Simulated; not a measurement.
# F-CC-F chair monolayer in a perpendicular field, part 2 of 2

Aim: how the F-CC-F chair monolayer screens a field along its normal, and what the field does to its bands. A positive field points along +c.

Plane-wave DFT, PBE-D3(BJ), built-in PAW.

So far, gap on the k-mesh (eV): step 2 (relaxing the slab) 3.20.

### Step 3. Atoms held, field 0

A sawtooth potential applies the field, turning back in the middle of the vacuum. With the dipole correction the typed value is the field outside the slab. The induced dipole is small, so the SCF threshold is tight.

The cell differs from the one that the last finished run ended in (c 37.367 → 21.235 Å).

File input.yaml:

```yaml
crystal:
  lattice:
    - [2.5980588234, 0.0, 0.0]
    - [-1.2990294117, 2.2499849416, 0.0]
    - [0.0, 0.0, 21.2351095836]
  atoms:
    - { symbol: F, position: [0.6666666667, 0.3333333333, 0.4238263977] }
    - { symbol: C, position: [0.6666666667, 0.3333333333, 0.48841069] }
    - { symbol: C, position: [0.3333333333, 0.6666666667, 0.51158931] }
    - { symbol: F, position: [0.3333333333, 0.6666666667, 0.5761736023] }
kpoints:
  mp_grid: { grid: [24, 24, 1] }
  band_path:
    path: [[0, 0, 0], [0.5, 0, 0], [0.33333333, 0.33333333, 0], [0, 0, 0]]
    npoints: 16
hamiltonian:
  xc: pbe
  dispersion: d3bj
scf:
  occupations: { method: fermi_dirac, width: 0.02585 }
  convergence: { dr2_threshold: 1.0e-10 }
efield:
  axis: 3
  dipole_correction: true
  ramp_position: 0.97
  ramp_width: 0.06
  amplitude: 0
output:
  dos: { projected: true, e_range: [-6, 5] }
  write_potential: true
  write_density: true
  volumetric_format: npy
  elf: true
```

Started as:

```console
> dft run input.yaml --threads 2 --pin off --max-ram 3072MiB --backend cpu --events-out ev --progress --plain --runs-dir out
```

Numbers of over 12 decimals in the logs are rounded to 6 here.

Log:

```text
[...]
Crystal: 4 atoms, lattice volume = 124.132 Å³
Basis set: ecut = 420 eV, 2513 PW (Γ)
Bands: 15, of which v1, the nominal top of the filled ones, is band 11 counted from 1 (10 counted from 0)
Symmetry: 6 space group operations
k-points: 61 of 576 (time reversal used)
[...]
SCF iter   1: F=—  HF=-2116.610606 eV  |F-HF|=—  |Δ(HF+E_count)|=         —  Δρ=4.74e-3  dr2=1.04e-2  ethr=1.77e-3  p=0.000 e·Å  D=1.40e-14 V/Å  ΔV_dip=-0.00 eV  dr2_dipole=2.53e-9  V_vac-E_F(+/−)=5.91/5.91 eV  ⟨swp⟩=7.5  Hψ=5965  notcnv=0
efield: sawtooth ramp at fractional position 0.9700 (set: `efield.ramp_position`, or a place that a band, a saddle search or an elastic batch's reference lends), width 0.0600; the density the first Hamiltonian is built on has a dipole p = 0.000 e·Å; the dipole correction subtracts the counter field D = 1.40e-14 V/Å, which shifts the + side's vacuum level by -0.00 eV against the − side's; the planar-averaged density in the ramp window peaks in size at 1.3e-5 e/Å³
[...]
SCF iter   2: F=—  HF=-2116.609810 eV  |F-HF|=—  |Δ(HF+E_count)|=   7.96e-4  Δρ=1.85e-3  dr2=1.73e-3  ethr=4.73e-5  p=0.000 e·Å  D=4.30e-5 V/Å  ΔV_dip=-0.00 eV  dr2_dipole=2.37e-8  V_vac-E_F(+/−)=5.96/5.96 eV  ⟨swp⟩=2.9  Hψ=2299  notcnv=0
[...]
SCF iter   9: F=-2116.610267 eV  HF=-2116.610267 eV  |F-HF|=5.05e-11  |Δ(HF+E_count)|=   2.31e-9  Δρ=3.61e-7  dr2=8.89e-11  ethr=1.00e-12  p=0.000 e·Å  D=4.56e-7 V/Å  ΔV_dip=-0.00 eV  dr2_dipole=3.86e-13  V_vac-E_F(+/−)=6.08/6.08 eV  ⟨swp⟩=6.3  Hψ=3438  notcnv=0
the search or the solves at the SCF's close seem to have found levels that the self-consistency loop had missed (the run counts 1). By its estimate they hold under 1e-12 electrons; where the run keeps them, the occupations were computed again with them
SCF 1 converged in 9 iterations: F = -2116.610267 eV  dr2 = 8.89e-11
[...]
NSCF: frozen V_eff on 49 k-points
efield: sawtooth ramp at fractional position 0.9700 (kept from the solve that this one continues, or follows in the run), width 0.0600; the density the first Hamiltonian is built on has a dipole p = 0.000 e·Å; the dipole correction subtracts the counter field D = 4.56e-7 V/Å, which shifts the + side's vacuum level by -0.00 eV against the − side's; the planar-averaged density in the ramp window peaks in size at 1.6e-5 e/Å³
[...]
SCF converged after 9 iterations
Free energy (F): -2116.610267 eV
[...]
Internal energy: -2116.610267 eV  (E = F + TS)
E sigma→0 (E₀):  -2116.610267 eV
Fermi energy:    -2.655283 eV
Dipole field:    D = -0.000001 V/Å  (p = -0.000000 e·Å, saw-weighted, corrected)
Work function:   Φ+ = 6.0788 eV   Φ− = 6.0787 eV
Levels:          The Fermi level and band energies are counted from a zero that moves with the ramp; work functions are not
[...]
--- Band table (eV; the first three rows and the last of 61) ---
  k-point 0: bands = [... 7 lower, -7.3748, -7.3748, -4.2706, -4.2706, -1.0672, 3.0981, 3.1322, 3.1322]
  k-point 1: bands = [... 7 lower, -7.4056, -7.3809, -4.3974, -4.3148, -0.9631, 3.1068, 3.1915, 3.2514]
  k-point 2: bands = [... 7 lower, -7.4972, -7.4001, -4.7329, -4.4361, -0.6977, 3.1443, 3.3357, 3.5292]
  k-point 60: bands = [... 7 lower, -9.3109, -7.9397, -7.9397, -7.2713, 4.6816, 4.6816, 6.7083, 8.2449]
```

Run time: 19 s. Hardware: 2 threads of Arm Neoverse N1, shared host; peak memory 0.45 GiB.

Numbers from this step:

- dipole along the normal: -4.14e-7 e·Å
- gap along the path: 3.203 eV
- smallest direct gap along the path: 3.203 eV
- ionisation energy, upper face: 7.694 eV
- electron affinity, upper face: 4.491 eV
- gap, the smaller of path and mesh: 3.203 eV

Running mean over a fixed 2.5 Å (it still follows the layers) of the planar mean; the ramp of the sawtooth is left out. The electron's electrostatic potential energy less the Fermi level by z:

z (Å), electron's electrostatic potential energy less the Fermi level (eV) and a bar from the least value:
```
     2.95        6.1 ##############################
     3.39        6.1 ##############################
     3.83        6.1 ##############################
     4.13        6.1 ##############################
     4.57        6.1 ##############################
     5.01        6.1 ##############################
     5.46        6.1 ##############################
     5.90        6.1 ##############################
     6.19        6.1 ##############################
     6.64        6.1 ##############################
     7.08        5.9 ##############################
     7.52        4.9 ############################
     7.96        2.9 ########################
     8.41        1.1 #####################
     8.70       -0.1 ###################
     9.14       -3.7 #############
     9.59       -8.3 ####
    10.03      -10.8 
    10.47      -10.5 #
    10.77      -10.5 #
    11.21      -10.8 
    11.65       -8.3 ####
    12.09       -3.7 #############
    12.53       -0.1 ###################
    12.83        1.1 #####################
    13.27        2.9 ########################
    13.71        4.9 ############################
    14.16        5.9 ##############################
    14.60        6.1 ##############################
    15.04        6.1 ##############################
    15.34        6.1 ##############################
    15.78        6.1 ##############################
    16.22        6.1 ##############################
    16.66        6.1 ##############################
    17.11        6.1 ##############################
    17.40        6.1 ##############################
    17.84        6.1 ##############################
    18.29        6.1 ##############################
```

The density of states has structure finer than the step of the table below, so its rows give means over 0.25 eV, whole bins alone (the curve runs from -6 to 3.57 eV). Peaks (eV: height): -5.560: 8.64, -5.170: 5.65, -3.050: 2.36.

The density of states by energy, zero at the Fermi level of the run, which the smearing sets inside the gap; means over each step:

```csv
energy (eV),density of states (states/eV a cell)
-5.75,1.51
-5.50,4.86
-5.25,4.30
-5.00,3.44
-4.75,2.05
-4.50,0.939
-4.25,0.943
-4.00,0.961
-3.75,1.01
-3.50,1.11
-3.25,1.34
-3.00,1.66
-2.75,1.00
-2.50,0.754
-2.25,0.599
-2.00,0.496
-1.75,0.389
-1.50,0.00685
-1.25,0
-1.00,0
-0.75,0
-0.50,0
-0.25,0
0.00,0
0.25,0
0.50,0
0.75,0
1.00,0
1.25,0
1.50,0.00679
1.75,0.135
2.00,0.164
2.25,0.197
2.50,0.236
2.75,0.285
3.00,0.346
3.25,0.433
```

Projected DOS per atom over height of the atomic layer and energy from the Fermi level. Layers: F C C F from below.

Ten even steps from '0' (0.00 states/eV) to '9' (1.91 states/eV), each cell a mean:
```
0000
0000
0000
0000
0000
0000
0000
0000
0000
0000
0000
0000
0000
0000
1001
2112
2002
1001
2002
7007
9009
5005
```
Columns: height of the atomic layer (Å) from 9 to 12.2 (not evenly spaced); rows upwards: energy from the Fermi level (eV) from -5.96 to 3.58.

The electronic bands at the labelled points (eV, zero at the Fermi level of the run, which the smearing sets inside the gap):

```csv
point,band 8,band 9,band 10,band 11,band 12,band 13,band 14,band 15
Γ,-4.72,-4.72,-1.62,-1.62,1.59,5.75,5.79,5.79
halfway,-5.56,-4.94,-4.09,-2.52,3.22,6.19,7.48,7.88
M,-6.24,-5.70,-5.19,-3.04,3.84,7.17,7.37,11.11
halfway,-6.42,-5.52,-5.32,-3.80,5.78,7.55,7.97,10.21
K,-6.66,-5.28,-5.28,-4.62,7.34,7.34,9.36,10.90
halfway,-5.47,-5.46,-4.11,-3.13,4.05,7.20,8.07,8.08
Γ,-4.72,-4.72,-1.62,-1.62,1.59,5.75,5.79,5.79
```

The electronic bands as a text plot (rows in eV, shown from -9.6 to 5.8 only):

```
    5.5 |+++                      ++            +              ++
    4.8 |                        +               ++
    4.2 |                     +++                  +++
    3.5 |           ++++++++++                        +++
    2.9 |       ++++                                     +
    2.3 |   ++++                                          +++
    1.6 |+++                                                 ++++
    1.0 |
    0.3 |
   -0.3 |
   -1.0 |
   -1.6 |****                                               *****
   -2.2 |   ********                                     ******
   -2.9 |      *    ************                    ********
   -3.5 |       ***             ****             ***  ***
   -4.2 |          **               ***     *****  ***
   -4.8 |****************              ***** ******    **********
   -5.4 |       *****   **********************************
   -6.1 |*******     **************            ****       *******
   -6.7 |   *** ****               ************        ***  *
   -7.4 |      **   ******                          ***  ***
   -8.0 |*************    ********             *****  ***********
   -8.7 |        **   *************************    ****
   -9.3 |          **   ***********          *********
         Γ                   M           K                      Γ
```

ELF in the ca plane at fractional y = 0.333, with atoms of F and C within 0.2 Å of it. It is the smooth field of the valence electrons, not physical close to the nuclei.

Values, 5 rows by 16 columns, each cell a mean:
```
0.00 0.00 0.00 0.00 0.00 0.01 0.38 0.76 0.53 0.51 0.14 0.07 0.00 0.00 0.00 0.00
0.00 0.00 0.00 0.00 0.00 0.01 0.43 0.65 0.41 0.33 0.02 0.01 0.00 0.00 0.00 0.00
0.00 0.00 0.00 0.00 0.00 0.01 0.36 0.75 0.53 0.52 0.17 0.10 0.00 0.00 0.00 0.00
0.00 0.00 0.00 0.00 0.00 0.00 0.08 0.24 0.33 0.49 0.53 0.33 0.01 0.00 0.00 0.00
0.00 0.00 0.00 0.00 0.00 0.00 0.09 0.26 0.34 0.50 0.53 0.33 0.01 0.00 0.00 0.00
```
Columns run along c (16.0 Å, from fractional 0.08 to 0.83 of the cell), rows up along a (2.6 Å). Atoms in or near the plane, at fractional coordinates: F at (0.42, 0.67), C at (0.49, 0.67).

Valence density in the ca plane at fractional y = 0.333, with atoms of F and C within 0.2 Å of it. It is the smooth field of the valence electrons, not physical close to the nuclei.

Ten steps, logarithmic in the rise over the least value, from '0' (0 e/Å³) to '9' (12 e/Å³), each cell a mean:
```
00000000000000000025654454321210000000000000
00000000000000000137975555311100000000000000
00000000000000000148986555310000000000000000
00000000000000000137875555311110000000000000
00000000000000000024543454322220000000000000
00000000000000000001222244323431000000000000
00000000000000000001111234333431000000000000
00000000000000000012222344323321000000000000
```
Columns run along c (16.0 Å, from fractional 0.08 to 0.83 of the cell), rows up along a (2.6 Å). Atoms in or near the plane, at fractional coordinates: F at (0.42, 0.67), C at (0.49, 0.67).

Electrostatic potential energy in the ca plane at fractional y = 0.333, with atoms of F and C within 0.2 Å of it. With pseudopotentials it is smooth inside the atoms' cores, unlike the true potential.

Ten even steps from '0' (-44 eV) to '9' (3 eV), each cell a mean:
```
99999999999999999997457435789999999999999999
99999999999999999982013002789999999999999999
99999999999999999970001000689999999999999999
99999999999999999993024103789999999999999999
99999999999999999998677646789999999999999999
99999999999999999999998876788899999999999999
99999999999999999999998876788899999999999999
99999999999999999999998777788999999999999999
```
Columns run along c (16.0 Å, from fractional 0.08 to 0.83 of the cell; values clipped at the 3rd and 97th percentile), rows up along a (2.6 Å). Atoms in or near the plane, at fractional coordinates: F at (0.42, 0.67), C at (0.49, 0.67).

The gap is 3.20 eV, with the valence edge 7.69 eV and the conduction edge 4.49 eV under the upper vacuum level.

### Step 4. Atoms held, field 0.1 V/Å

input.yaml, as its differences from that of step 3:

```diff
@@ -26,5 +26,4 @@
   ramp_width: 0.06
-  amplitude: 0
+  amplitude: 0.1
 output:
-  dos: { projected: true, e_range: [-6, 5] }
   write_potential: true
@@ -32,2 +31 @@
   volumetric_format: npy
-  elf: true
```

Log:

```text
[...]
Crystal: 4 atoms, lattice volume = 124.132 Å³
Basis set: ecut = 420 eV, 2513 PW (Γ)
Bands: 15, of which v1, the nominal top of the filled ones, is band 11 counted from 1 (10 counted from 0)
Symmetry: 6 space group operations
k-points: 61 of 576 (time reversal used)
[...]
--- Band table (eV; the first three rows and the last of 61) ---
  k-point 0: bands = [... 7 lower, -7.3744, -7.3744, -4.2706, -4.2706, -1.0675, 2.8439, 3.1321, 3.1321]
  k-point 1: bands = [... 7 lower, -7.4053, -7.3806, -4.3974, -4.3148, -0.9635, 2.8915, 3.1534, 3.2513]
  k-point 2: bands = [... 7 lower, -7.4971, -7.3998, -4.7328, -4.4360, -0.6981, 3.0200, 3.2180, 3.5911]
  k-point 60: bands = [... 7 lower, -9.3114, -7.9646, -7.9147, -7.2710, 4.6674, 4.6954, 6.7082, 8.2379]
[key lines of the parts left out:]
SCF converged after 12 iterations
Free energy (F): -2116.610825 eV
Fermi energy:    -2.655450 eV
Dipole field:    D = 0.016259 V/Å  (p = 0.011154 e·Å, saw-weighted, corrected)
```

Wall time 21 s (2 threads); peak memory 0.43 GiB.

The dipole is 0.0112 e·Å, and the gap 3.203 eV.

### Step 5. Single point, field -0.1 V/Å

input.yaml, as its differences from that of step 4:

```diff
@@ -26,3 +26,3 @@
   ramp_width: 0.06
-  amplitude: 0.1
+  amplitude: -0.1
 output:
```

Log:

```text
[...]
Crystal: 4 atoms, lattice volume = 124.132 Å³
Basis set: ecut = 420 eV, 2513 PW (Γ)
Bands: 15, of which v1, the nominal top of the filled ones, is band 11 counted from 1 (10 counted from 0)
Symmetry: 6 space group operations
k-points: 61 of 576 (time reversal used)
[...]
--- Band table (eV; the first three rows and the last of 61) ---
  k-point 0: bands = [... 7 lower, -7.3744, -7.3744, -4.2706, -4.2706, -1.0675, 2.8439, 3.1321, 3.1321]
  k-point 1: bands = [... 7 lower, -7.4053, -7.3806, -4.3974, -4.3148, -0.9635, 2.8915, 3.1534, 3.2513]
  k-point 2: bands = [... 7 lower, -7.4971, -7.3998, -4.7328, -4.4360, -0.6981, 3.0200, 3.2180, 3.5911]
  k-point 60: bands = [... 7 lower, -9.3114, -7.9646, -7.9147, -7.2710, 4.6674, 4.6954, 6.7082, 8.2379]
[key lines of the parts left out:]
SCF converged after 12 iterations
Free energy (F): -2116.610825 eV
Fermi energy:    -2.655451 eV
Dipole field:    D = -0.016259 V/Å  (p = -0.011154 e·Å, saw-weighted, corrected)
```

The job ended after 21 s (2 threads; peak memory 0.43 GiB).

The dipole is -0.0112 e·Å, and the gap 3.203 eV.

### Step 6. Response, atoms held

This step: plane-wave DFT, PBE-D3(BJ), built-in PAW; response to a field along the normal, atoms held.

The dipoles give the slope, and the difference of two potentials shows where the field is screened.

This step gave:

```
equivalent conductor thickness p/(ε₀AE) : 3.453 Å
distance between the outer atoms        : 3.235 Å
```

The dipole of the cell by applied field:

```csv
applied field (V/Å),dipole of the cell (e·Å)
-0.1000,-0.0112
0.0000,-4.1e-7
0.1000,0.0112
```

Local field over the applied field, running mean. From the potentials at -0.1 and 0.1 V/Å; running mean over 2.5 Å. Local field over applied field against z:

z (Å), local field over applied field and a bar from the least value:
```
      4.5       1.00 ##############################
      5.0       1.00 ##############################
      5.5       1.00 ##############################
      6.0       1.00 ##############################
      6.5       0.99 ##############################
      7.0       0.96 #############################
      7.5       0.87 #########################
      8.0       0.73 ####################
      8.5       0.59 ##############
      9.0       0.45 #########
      9.5       0.30 ###
     10.0       0.23 
     10.5       0.22 
     11.0       0.22 
     11.5       0.25 #
     12.0       0.38 ######
     12.5       0.52 ############
     13.0       0.66 #################
     13.5       0.81 #######################
     14.0       0.93 ###########################
     14.5       0.98 #############################
     15.0       1.00 ##############################
     15.5       1.00 ##############################
     16.0       1.00 ##############################
     16.5       1.00 ##############################
     17.0       1.00 ##############################
```

The induced electron density oscillates, so the rows of the table below give means over windows of 0.5 Å about each position, cut where the curve ends. Its maxima inside the range that stand out by 2 % of the span (Å: e/Å³ per V/Å): 8.55: 0.00456, 9.29: 0.00136, 10.32: 0.00444, 11.50: 0.00119, 12.24: -5.0e-5. Its minima: 9.00: 5.0e-5, 9.73: -0.00119, 10.91: -0.00444, 11.94: -0.00136, 12.68: -0.00456.

Electrons, planar mean, per unit field. The induced electron density by z; means over each step:

z (Å), induced electron density (e/Å³ per V/Å) and a bar from the least value:
```
      5.0    0.00000 ##############
      5.5    0.00000 ##############
      6.0    0.00000 ##############
      6.5    0.00002 ##############
      7.0    0.00013 ##############
      7.5    0.00058 ################
      8.0    0.00214 ######################
      8.5    0.00403 ##############################
      9.0    0.00117 ##################
      9.5   -0.00015 #############
     10.0    0.00081 #################
     10.5    0.00174 #####################
     11.0   -0.00280 ##
     11.5    0.00068 ################
     12.0   -0.00067 ###########
     12.5   -0.00288 ##
     13.0   -0.00336 
     13.5   -0.00111 #########
     14.0   -0.00026 #############
     14.5   -0.00005 #############
     15.0   -0.00001 ##############
     15.5    0.00000 ##############
     16.0    0.00000 ##############
```

The smaller of the gaps on the path and on the k-mesh, counted as 0 under 0.03 eV; in a wide-gap layer a fall can come from a state in the tilted vacuum. The gap stays at 3.20 eV for applied field from -0.1 to 0.1 V/Å.

By hand: between -0.1 and 0.1 V/Å the dipole changes by 0.02231 e·Å, a slope of 0.1115 e·Å²/V. A perfect conductor of thickness t has p = ε₀AEt, so t = 180.95 × 0.1115 / 5.846 = 3.45 Å (e/ε₀ = 180.95 V·Å, A in Å²).

The induced dipole is that of a conductor 3.45 Å thick.

### Step 7. Results

| Property | Result |
| --- | --- |
| gap without field | 3.20 eV |
| ionisation energy, upper face | 7.69 eV |
| electron affinity, upper face | 4.49 eV |
| equivalent conductor thickness, atoms held | 3.45 Å |

What this shows: The induced dipole equals that of a perfect conductor 3.45 Å thick, while the outer atoms lie 3.24 Å apart; an out-of-plane ε follows only once a thickness t is chosen, by 1 − 1/ε = 3.45 Å / t. The gap stays within 0.01 eV of 3.20 eV over the fields run, up to 0.1 V/Å in size. Semilocal functionals give gaps that are too small, and excitons are not included.

[Logs are printed without paths, hosts, clocks, repeated set-up lines and the standing remarks that a program may print on its own settings, such as how far it seeks lower states.]

[Hosts, paths, dates, database ids (printed as entryN), source tags and the programs' standing remarks are cut or masked in the printed files.]

[Maps of the electrostatic potential energy from the program leave out the sawtooth potential of an applied field or a dipole correction, so their vacuum need not be flat; planar profiles and work functions include it.]

[The density of states shown here was stored with 400 of the rows of the run's finer table, so its peaks can read low, often by over a quarter, or be missed, and its means over a window can be off by a tenth or more.]
